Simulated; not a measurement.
**Sc on Pb(100): change of the work function**

Wanted: Δφ(θ) for Sc/Pb(100), starting from the top site.

Program: an electronic-structure code. Level of theory: plane-wave DFT, r2SCAN, built-in PAW, in the first sound run; inputs show where later runs differ. Results are calculated unless marked as measured.

## Step 1: The starting structure

The cell holds 4 atoms: 4 Pb. Its edges and angles: a = 3.500 Å, b = 3.500 Å, c = 25.425 Å, α = 90.0°, β = 90.0°, γ = 90.0°. Vacuum lies along c.

## Step 2: The clean slab

The bare slab comes first, as the zero from which every change is counted. The two lowest layers are held at bulk places and the upper ones relax. The dipole correction removes the false field that a one-sided slab makes across the periodic vacuum, so each face gets a flat vacuum level of its own.

File input.yaml:

```yaml
crystal:
  lattice:
    - [3.5001785669, 0.0, 0.0]
    - [0.0, 3.5001785669, 0.0]
    - [0.0, 0.0, 25.425]
  atoms:
    - { symbol: Pb, position: [0.5, 0.5, 0.3539823009] }
    - { symbol: Pb, position: [0.0, 0.0, 0.4513274336] }
    - { symbol: Pb, position: [0.5, 0.5, 0.5486725664] }
    - { symbol: Pb, position: [0.0, 0.0, 0.6460176991] }
kpoints:
  mp_grid: { grid: [9, 9, 1] }
hamiltonian:
  xc: r2scan
scf:
  occupations: { method: fermi_dirac, width: 0.1 }
  convergence: { dr2_threshold: 1.0e-08 }
efield:
  axis: 3
  dipole_correction: true
  ramp_position: 0.97
  ramp_width: 0.06
relax:
  f_tol: 0.02
  max_steps: 60
  constraints: [{ sites: [0, 1] }]
output:
  write_potential: true
  write_density: true
  volumetric_format: npy
```

On the command line:

```sh
dft run input.yaml --threads 4 --pin off --max-ram 12288MiB --backend cpu --events-out ev --progress --plain --runs-dir out
```

Numbers of over 12 decimals in the logs are rounded to 6 here.

What it wrote:

```text
Engine: dft, aarch64-unknown-linux-gnu
Pseudopotentials: kind: paw
Pseudopotential: Pb, paw, valence charge 14, recommended cutoff 500 eV (meta_gga), Pb.paw
Functional definition: r2SCAN
  parameter k0 = 0.174
  parameter k1 = 0.065
  parameter a1 = 4.9479
  exchange = r2scan_x(k0 = k0, k1 = k1, a1 = a1)
  correlation = r2scan_c
Crystal: 4 atoms, lattice volume = 311.488 Å³
Basis set: ecut = 500 eV, 7909 PW (Γ), exchange–correlation on 108×108×768 points (64 copies of the dense FFT grid, shifted against one another)
Bands: 34, of which v1, the nominal top of the filled ones, is band 28 counted from 1 (27 counted from 0)
Symmetry: 8 space group operations
k-points: 15 of 81
Non-local potential: Pb, projectors of the file, l = 0: 2, l = 1: 2, l = 2: 2, l = 3: 2
PAW form: soft (Blöchl's): semilocal exchange-correlation on the pseudo side does not see the compensation charge
PAW frozen core: Pb, regenerated for the run's functional (the file was generated under x = pbe(κ = 0.804, μ = 0.219515), c = pbe(β = 0.066725))
PAW one-centre angular grid: Pb, 590 points (default); XC on 160 Gauss nodes
Initial density: superposition of atomic densities (neutral atoms: chi_scale 0, normalization atom), corrected by the library's trained network
Initial wavefunctions: pseudopotential atomic-orbital guess
Functional: x = r2scan, c = r2scan; τ floored in thin density (d = 2e-4 eV/Å³)
SCF iter   1: F=—  HF=-47682.939713 eV  |F-HF|=—  |Δ(HF+E_count)|=         —  Δρ=4.39e-3  dr2=5.45e-2  dr2_τ=3.39e-3  ethr=1.77e-3  p=-0.000 e·Å  D=-4.95e-16 V/Å  ΔV_dip=0.00 eV  dr2_dipole=1.86e-8  V_vac-E_F(+/−)=3.59/3.59 eV  ⟨swp⟩=7.6  Hψ=2294  notcnv=0
efield: sawtooth ramp at fractional position 0.9700 (set: `efield.ramp_position`, or a place that a band, a saddle search or an elastic batch's reference lends), width 0.0600; the density the first Hamiltonian is built on has a dipole p = -0.000 e·Å; the dipole correction subtracts the counter field D = -4.95e-16 V/Å, which shifts the + side's vacuum level by +0.00 eV against the − side's; the planar-averaged density in the ramp window peaks in size at 6.1e-6 e/Å³
preconditioner: auto → LDOS  [insulator: Δε(μ)=0.367 eV  Ē_g=16.584 eV  σ=0.100 eV  W_gap=0.61  n_scr=52 (ndim 8)  ℏωp=15.7 eV  f_vac=0.551  D(μ)=1.46/eV (n_scr^D=6)  ε∞_Penn≈1.9  β→1.0]
SCF iter   2: F=—  HF=-47682.949556 eV  |F-HF|=—  |Δ(HF+E_count)|=   9.84e-3  Δρ=2.64e-3  dr2=2.07e-2  dr2_τ=4.52e-4  ethr=9.73e-5  p=-0.000 e·Å  D=-9.79e-6 V/Å  ΔV_dip=0.00 eV  dr2_dipole=9.32e-9  V_vac-E_F(+/−)=3.78/3.78 eV  ⟨swp⟩=2.7  Hψ=1160  notcnv=0  defer=2
SCF iter   3: F=—  HF=-47682.942022 eV  |F-HF|=—  |Δ(HF+E_count)|=   7.53e-3  Δρ=3.78e-4  dr2=7.52e-4  dr2_τ=1.55e-5  ethr=3.69e-5  p=-0.000 e·Å  D=-7.98e-6 V/Å  ΔV_dip=0.00 eV  dr2_dipole=2.35e-8  V_vac-E_F(+/−)=3.76/3.76 eV  ⟨swp⟩=2.0  Hψ=941  notcnv=0  defer=2
SCF iter   4: F=—  HF=-47682.942519 eV  |F-HF|=—  |Δ(HF+E_count)|=   4.96e-4  Δρ=1.68e-4  dr2=2.97e-4  dr2_τ=7.55e-6  ethr=1.34e-6  p=0.000 e·Å  D=1.17e-5 V/Å  ΔV_dip=-0.00 eV  dr2_dipole=3.60e-8  V_vac-E_F(+/−)=3.78/3.78 eV  ⟨swp⟩=2.3  Hψ=899  notcnv=0  defer=2
SCF iter   5: F=—  HF=-47682.942486 eV  |F-HF|=—  |Δ(HF+E_count)|=   3.26e-5  Δρ=4.11e-5  dr2=5.10e-6  dr2_τ=1.48e-7  ethr=5.30e-7  p=-0.000 e·Å  D=-9.27e-7 V/Å  ΔV_dip=0.00 eV  dr2_dipole=1.16e-9  V_vac-E_F(+/−)=3.78/3.78 eV  ⟨swp⟩=2.1  Hψ=835  notcnv=0  defer=2
SCF iter   6: F=—  HF=-47682.942389 eV  |F-HF|=—  |Δ(HF+E_count)|=   9.68e-5  Δρ=7.14e-6  dr2=2.70e-7  dr2_τ=4.72e-9  ethr=9.12e-9  p=0.000 e·Å  D=1.61e-6 V/Å  ΔV_dip=-0.00 eV  dr2_dipole=5.18e-10  V_vac-E_F(+/−)=3.78/3.78 eV  ⟨swp⟩=2.2  Hψ=943  notcnv=0  defer=2
SCF iter   7: F=—  HF=-47682.942390 eV  |F-HF|=—  |Δ(HF+E_count)|=   3.10e-7  Δρ=1.66e-6  dr2=1.51e-8  dr2_τ=5.06e-10  ethr=4.82e-10  p=-0.000 e·Å  D=-1.97e-6 V/Å  ΔV_dip=0.00 eV  dr2_dipole=1.03e-9  V_vac-E_F(+/−)=3.78/3.78 eV  ⟨swp⟩=3.2  Hψ=1062  notcnv=0  defer=2
SCF iter   8: F=-47682.942390 eV  HF=-47682.942390 eV  |F-HF|=2.92e-9  |Δ(HF+E_count)|=   6.13e-9  Δρ=8.09e-7  dr2=4.47e-9  dr2_τ=1.28e-10  ethr=1.79e-11  p=0.000 e·Å  D=1.38e-6 V/Å  ΔV_dip=-0.00 eV  dr2_dipole=5.90e-10  V_vac-E_F(+/−)=3.78/3.78 eV  ⟨swp⟩=9.7  Hψ=3667  notcnv=0
SCF 1 converged in 8 iterations: F = -47682.942390 eV  dr2 = 4.47e-9
  greatest PAW one-centre occupation: 0.977 electrons in one spin orbital (limit 2), on the Pb atom at site 3 (counted from 0), in its partial waves of l = 2
relax step   1: F+E_penalty+E_count = -47682.94238954 eV  Δ(F+E_penalty+E_count) = +0.000e0 eV  max|allowed force component| = 5.770e-1 eV/Å  Δτ_max = 0.0000 Å  (8 SCF iters, accepted)
Initial density: handed on by an earlier stage of this run
Initial wavefunctions: those handed on with the density
iter 1 solved again at ethr=1.95e-4 eV; its pass at ethr=3.10e-3 eV (dr2=1.09e-1 eV) is discarded
SCF iter   1: F=—  HF=-47682.580361 eV  |F-HF|=—  |Δ(HF+E_count)|=         —  Δρ=2.31e-3  dr2=1.12e-1  dr2_τ=7.33e-1  ethr=1.95e-4  p=0.000 e·Å  D=1.37e-6 V/Å  ΔV_dip=-0.00 eV  dr2_dipole=1.85e-2  V_vac-E_F(+/−)=3.77/3.77 eV  ⟨swp⟩=1.1  Hψ=2266  notcnv=0  defer=1
efield: sawtooth ramp at fractional position 0.9700 (set: `efield.ramp_position`, or a place that a band, a saddle search or an elastic batch's reference lends), width 0.0600; the density the first Hamiltonian is built on has a dipole p = 0.000 e·Å; the dipole correction subtracts the counter field D = 1.37e-6 V/Å, which shifts the + side's vacuum level by -0.00 eV against the − side's; the planar-averaged density in the ramp window peaks in size at 6.6e-8 e/Å³
preconditioner: auto → LDOS  [insulator: Δε(μ)=0.299 eV  Ē_g=16.525 eV  σ=0.100 eV  W_gap=0.61  n_scr=52 (ndim 8)  ℏωp=15.7 eV  f_vac=0.550  D(μ)=1.54/eV (n_scr^D=6)  ε∞_Penn≈1.9  β→1.0]
SCF iter   2: F=—  HF=-47683.032751 eV  |F-HF|=—  |Δ(HF+E_count)|=   4.52e-1  Δρ=3.74e-3  dr2=2.46e-1  dr2_τ=1.64e-3  ethr=1.95e-4  p=-0.009 e·Å  D=-5.23e-3 V/Å  ΔV_dip=0.13 eV  dr2_dipole=1.92e-2  V_vac-E_F(+/−)=3.98/3.84 eV  ⟨swp⟩=3.5  Hψ=1233  notcnv=0  defer=2
SCF iter   3: F=—  HF=-47683.009374 eV  |F-HF|=—  |Δ(HF+E_count)|=   2.34e-2  Δρ=2.26e-3  dr2=7.39e-2  dr2_τ=6.48e-5  ethr=1.95e-4  p=-0.006 e·Å  D=-3.59e-3 V/Å  ΔV_dip=0.09 eV  dr2_dipole=4.66e-3  V_vac-E_F(+/−)=3.92/3.82 eV  ⟨swp⟩=1.6  Hψ=531  notcnv=0  defer=2
SCF iter   4: F=—  HF=-47683.000633 eV  |F-HF|=—  |Δ(HF+E_count)|=   8.74e-3  Δρ=6.68e-4  dr2=6.04e-3  dr2_τ=3.52e-5  ethr=1.32e-4  p=-0.001 e·Å  D=-8.10e-4 V/Å  ΔV_dip=0.02 eV  dr2_dipole=1.03e-4  V_vac-E_F(+/−)=3.84/3.82 eV  ⟨swp⟩=2.1  Hψ=764  notcnv=0  defer=2
[...]
efield: sawtooth ramp at fractional position 0.9700 (set: `efield.ramp_position`, or a place that a band, a saddle search or an elastic batch's reference lends), width 0.0600; the density the first Hamiltonian is built on has a dipole p = -0.002 e·Å; the dipole correction subtracts the counter field D = -1.42e-3 V/Å, which shifts the + side's vacuum level by +0.04 eV against the − side's; the planar-averaged density in the ramp window peaks in size at 9.9e-8 e/Å³
preconditioner: auto → LDOS  [insulator: Δε(μ)=0.235 eV  Ē_g=16.502 eV  σ=0.100 eV  W_gap=0.53  n_scr=52 (ndim 8)  ℏωp=15.7 eV  f_vac=0.548  D(μ)=1.66/eV (n_scr^D=6)  ε∞_Penn≈1.9  β→1.0]
SCF iter   2: F=—  HF=-47683.004047 eV  |F-HF|=—  |Δ(HF+E_count)|=   3.06e-2  Δρ=5.65e-4  dr2=2.43e-3  dr2_τ=2.77e-5  ethr=2.15e-6  p=-0.001 e·Å  D=-3.33e-4 V/Å  ΔV_dip=0.01 eV  dr2_dipole=3.41e-4  V_vac-E_F(+/−)=3.83/3.82 eV  ⟨swp⟩=3.0  Hψ=1171  notcnv=0  defer=2
SCF iter   3: F=—  HF=-47683.003614 eV  |F-HF|=—  |Δ(HF+E_count)|=   4.34e-4  Δρ=1.99e-4  dr2=5.83e-4  dr2_τ=1.77e-6  ethr=2.15e-6  p=-0.001 e·Å  D=-6.30e-4 V/Å  ΔV_dip=0.02 eV  dr2_dipole=2.29e-4  V_vac-E_F(+/−)=3.83/3.81 eV  ⟨swp⟩=2.0  Hψ=911  notcnv=0  defer=2
SCF iter   4: F=—  HF=-47683.003608 eV  |F-HF|=—  |Δ(HF+E_count)|=   5.73e-6  Δρ=1.54e-4  dr2=2.46e-4  dr2_τ=5.66e-7  ethr=1.04e-6  p=-0.002 e·Å  D=-9.61e-4 V/Å  ΔV_dip=0.02 eV  dr2_dipole=7.12e-5  V_vac-E_F(+/−)=3.84/3.81 eV  ⟨swp⟩=1.0  Hψ=508  notcnv=0  defer=2
SCF iter   5: F=—  HF=-47683.003596 eV  |F-HF|=—  |Δ(HF+E_count)|=   1.25e-5  Δρ=1.48e-5  dr2=3.37e-6  dr2_τ=5.25e-8  ethr=4.39e-7  p=-0.002 e·Å  D=-1.37e-3 V/Å  ΔV_dip=0.03 eV  dr2_dipole=5.96e-8  V_vac-E_F(+/−)=3.84/3.81 eV  ⟨swp⟩=2.8  Hψ=986  notcnv=0  defer=2
SCF iter   6: F=—  HF=-47683.003492 eV  |F-HF|=—  |Δ(HF+E_count)|=   1.04e-4  Δρ=1.28e-5  dr2=7.99e-7  dr2_τ=1.16e-8  ethr=6.02e-9  p=-0.002 e·Å  D=-1.41e-3 V/Å  ΔV_dip=0.04 eV  dr2_dipole=4.44e-8  V_vac-E_F(+/−)=3.84/3.81 eV  ⟨swp⟩=2.0  Hψ=929  notcnv=0  defer=2
SCF iter   7: F=—  HF=-47683.003491 eV  |F-HF|=—  |Δ(HF+E_count)|=   1.17e-7  Δρ=1.38e-6  dr2=1.31e-8  dr2_τ=4.05e-10  ethr=1.43e-9  p=-0.002 e·Å  D=-1.39e-3 V/Å  ΔV_dip=0.04 eV  dr2_dipole=3.09e-9  V_vac-E_F(+/−)=3.84/3.81 eV  ⟨swp⟩=2.0  Hψ=920  notcnv=0  defer=2
SCF iter   8: F=-47683.003491 eV  HF=-47683.003491 eV  |F-HF|=1.36e-9  |Δ(HF+E_count)|=   1.11e-8  Δρ=6.75e-7  dr2=2.97e-9  dr2_τ=2.27e-11  ethr=1.79e-11  p=-0.002 e·Å  D=-1.39e-3 V/Å  ΔV_dip=0.04 eV  dr2_dipole=5.48e-10  V_vac-E_F(+/−)=3.84/3.81 eV  ⟨swp⟩=9.5  Hψ=3486  notcnv=0
SCF 4 converged in 8 iterations: F = -47683.003491 eV  dr2 = 2.97e-9
relax step   4: F+E_penalty+E_count = -47683.00349147 eV  Δ(F+E_penalty+E_count) = -2.033e-4 eV  max|allowed force component| = 4.557e-3 eV/Å  Δτ_max = 0.0259 Å  (8 SCF iters, accepted)
NSCF: frozen V_eff on 15 k-points
the band table was solved once a step of the walk had ended and its energy, with any forces and stress, was formed, with the checks that follow a solve (2506 applications of the Hamiltonian). They found nothing against the state; the energy, forces and stress were not computed again (output.eigenvalues in the input reference)
iter 1 solved again at ethr=5.22e-12 eV; its pass at ethr=3.10e-3 eV (dr2=2.92e-9 eV) is discarded
SCF iter   1: F=—  HF=-47683.003491 eV  |F-HF|=—  |Δ(HF+E_count)|=         —  Δρ=6.75e-7  dr2=2.97e-9  dr2_τ=2.27e-11  ethr=5.22e-12  p=-0.002 e·Å  D=-1.39e-3 V/Å  ΔV_dip=0.04 eV  dr2_dipole=5.48e-10  V_vac-E_F(+/−)=3.84/3.81 eV  ⟨swp⟩=1.7  Hψ=2216  notcnv=0
efield: sawtooth ramp at fractional position 0.9700 (kept from the solve that this one continues, or follows in the run), width 0.0600; the density the first Hamiltonian is built on has a dipole p = -0.002 e·Å; the dipole correction subtracts the counter field D = -1.39e-3 V/Å, which shifts the + side's vacuum level by +0.04 eV against the − side's; the planar-averaged density in the ramp window peaks in size at 9.8e-8 e/Å³
preconditioner: auto → LDOS  [insulator: Δε(μ)=0.237 eV  Ē_g=16.497 eV  σ=0.100 eV  W_gap=0.53  n_scr=52 (ndim 8)  ℏωp=15.7 eV  f_vac=0.548  D(μ)=1.66/eV (n_scr^D=6)  ε∞_Penn≈1.9  β→1.0]
SCF iter   2: F=-47683.003491 eV  HF=-47683.003491 eV  |F-HF|=1.14e-9  |Δ(HF+E_count)|=  4.44e-10  Δρ=4.83e-7  dr2=1.74e-9  dr2_τ=5.09e-11  ethr=5.22e-12  p=-0.002 e·Å  D=-1.39e-3 V/Å  ΔV_dip=0.04 eV  dr2_dipole=1.48e-10  V_vac-E_F(+/−)=3.84/3.81 eV  ⟨swp⟩=8.9  Hψ=3318  notcnv=0
SCF 5 converged in 2 iterations: F = -47683.003491 eV  dr2 = 1.74e-9
NSCF: frozen V_eff on 15 k-points
the band table was solved once a step of the walk had ended and its energy, with any forces and stress, was formed, with the checks that follow a solve (2298 applications of the Hamiltonian). They found nothing against the state; the energy, forces and stress were not computed again (output.eigenvalues in the input reference)
WARN: The output density's exchange-correlation potential varies sharply where the density is thin. Do not read a vacuum level from v_tot or v_xc, or from such a field of the output density. On a cell that repeats whose density bears no net charge and no dipole along the vacuum's axis use v_es (v_loc + v_h of the components); under efield.dipole_correction with no amplitude use v_es + v_field, which holds any externa [...]
SCF converged after 2 iterations
Free energy (F): -47683.003491 eV
Harris-Foulkes:  -47683.003491 eV  (|F-HF|=1.14e-9)
Internal energy: -47682.948208 eV  (E = F + TS)
E sigma→0 (E₀):  -47682.975850 eV
Entropy (-TS):   -0.055284 eV (-13.821 meV/atom)
Fermi energy:    1.956398 eV
Dipole field:    D = -0.001400 V/Å  (p = -0.002409 e·Å, saw-weighted, corrected)
Work function:   Φ+ = 3.8432 eV   Φ− = 3.8076 eV
Levels:          The Fermi level and band energies are counted from a zero that moves with the ramp; work functions are not
--- Per-component energies (eV) ---
  E_band       = -684.804422
  E_kinetic    = 1151.340113
  E_local      = -40849.114348  (includes V_loc(G=0)·N_el)
  E_nonlocal   = 1401.362713
  E_hartree    = 19760.716158
  E_xc         = -829.987554
  E_vxc        = -577.863316  (∫ρ·V_xc dr)
  E_paw        = -41735.828219  (= ΣΔE_a)
  E_vpaw       = -1375.412775  (= ΣTr[D̂ρ^β])
  E_aug_tail   = 0.000077  (compensation charges beyond the density's cutoff)
  E_vtau       = 43.441875  (kinetic-family band-sum trace: ∫τ·v_τ [+ j·A + Jᵃ·Aᵃ] dr)
  E_efield     = 0.000002  (sawtooth field / dipole correction)
  E_vefield    = 0.006467  (∫n·V_field dr)
  E_ewald      = 13414.700841
  E_core_change = 3.862010  (= ΣΔE_core)
  E_smearing   = -0.055284  (= −TS)
  E_closure    = 0.000000  (closes the sum)
  Σ components = -47683.003491   (vs F -47683.003491, Δ=0.00e0)
--- Forces (eV/Å), atoms counted from 1 ---
  atom   1  Pb     0.00000000    -0.00000000     0.31841285
  atom   2  Pb    -0.00000000     0.00000000    -0.31922143
  atom   3  Pb     0.00000000    -0.00000000     0.00452652
  atom   4  Pb    -0.00000000     0.00000000    -0.00372628
  max |Σ_I F_I| component: 8.34e-6 eV/Å
--- Band table (eV; the first three rows and the last of 15) ---
  k-point 0: bands = [... 24 lower, -0.7941, 1.2366, 3.8989, 4.4751, 4.4751, 5.3011, 5.3011, 5.5050, ... 2 higher]
  k-point 1: bands = [... 24 lower, -0.6283, 1.1786, 2.9134, 3.3631, 4.6634, 4.8729, 5.0856, 5.4742, ... 2 higher]
  k-point 2: bands = [... 24 lower, -0.2677, 0.3531, 1.0708, 2.0665, 3.4714, 4.4557, 5.2113, 5.2692, ... 2 higher]
  k-point 14: bands = [... 24 lower, -1.0156, -0.6434, -0.2290, -0.1225, 1.2360, 1.8244, 2.4214, 3.1906, ... 2 higher]
--- Relaxed structure (4 steps of the walk, 4 accepted, 0 SCFs on fresh bases) ---
  F+E_penalty+E_count = -47683.00349147 eV   max|allowed force component| = 4.557e-3 eV/Å
  atoms:
    - { symbol: Pb, position: [0.5, 0.5, 0.3539823009] }
    - { symbol: Pb, position: [0.0, 0.0, 0.451327] }
    - { symbol: Pb, position: [0.5, 0.5, 0.558697] }
    - { symbol: Pb, position: [4.162938569734768e-18, 0, 0.648967] }
```

Run time: 35 s. Hardware: 4 threads of Arm Neoverse V2, shared host; peak memory 1.1 GiB.

Relaxation path:

```tsv
step	energy less that of the first step (eV)	largest force component (eV/Å)
1	0.0000	0.5770
2	-0.0578	0.1121
3	-0.0609	0.0136
4	-0.0611	0.0046
```

The run keeps the 8 symmetry operations that it works with, so distortions that break them were not tested.

The atoms that moved most (Å):

```tsv
atom	dx	dy	dz	length
Pb3	0.000	0.000	0.255	0.255
Pb4	0.000	0.000	0.075	0.075
```

The relaxed structure:

```xyz
4
Lattice="3.5002 0.0000 0.0000 0.0000 3.5002 0.0000 0.0000 0.0000 25.4250" Properties=species:S:1:pos:R:3
Pb    1.7501    1.7501    9.0000
Pb    0.0000    0.0000   11.4750
Pb    1.7501    1.7501   14.2049
Pb    0.0000    0.0000   16.5000
```

Numbers from this step:

```
energy at zero smearing        : -47682.9758 eV
work function, upper face      : 3.843 eV
work function, lower face      : 3.808 eV
dipole along the normal        : -0.002409 e·Å
step between the vacuum levels : 0.03558 eV
```

Running mean over 2.475 Å of the planar mean; the ramp of the sawtooth is left out. The electron's electrostatic potential energy less the Fermi level by z:

z (Å), electron's electrostatic potential energy less the Fermi level (eV) and a bar from the least value:
```
      3.5       3.81 ##############################
      4.0       3.81 ##############################
      4.5       3.81 ##############################
      5.0       3.80 ##############################
      5.5       3.78 ##############################
      6.0       3.71 ##############################
      6.5       3.48 #############################
      7.0       2.66 ###########################
      7.5       0.46 ####################
      8.0      -2.22 ############
      8.5      -4.45 ######
      9.0      -5.28 ###
      9.5      -5.46 ###
     10.0      -5.50 ###
     10.5      -5.51 ###
     11.0      -5.50 ###
     11.5      -5.41 ###
     12.0      -4.96 ####
     12.5      -4.32 ######
     13.0      -4.24 ######
     13.5      -4.68 #####
     14.0      -5.40 ###
     14.5      -5.89 ##
     15.0      -6.40 
     15.5      -6.46 
     16.0      -6.12 #
     16.5      -5.44 ###
     17.0      -4.46 ######
     17.5      -2.21 ############
     18.0       0.50 ####################
     18.5       2.69 ###########################
     19.0       3.52 #############################
     19.5       3.75 ##############################
     20.0       3.81 ##############################
     20.5       3.83 ##############################
     21.0       3.84 ##############################
     21.5       3.84 ##############################
     22.0       3.84 ##############################
```

The relaxation took 4 steps and lowered the energy by 0.061 eV; the largest force on the free atoms ends at 0.0046 eV/Å.

The work function of the upper face is 3.84 eV.

(Part 1 of 4 ends here.)

[Logs are printed without paths, hosts, clocks, repeated set-up lines and the standing remarks that a program may print on its own settings, such as how far it seeks lower states.]

[Hosts, paths, dates, database ids (printed as entryN), source tags and the programs' standing remarks are cut or masked in the printed files.]

[Maps of the electrostatic potential energy from the program leave out the sawtooth potential of an applied field or a dipole correction, so their vacuum need not be flat; planar profiles and work functions include it.]
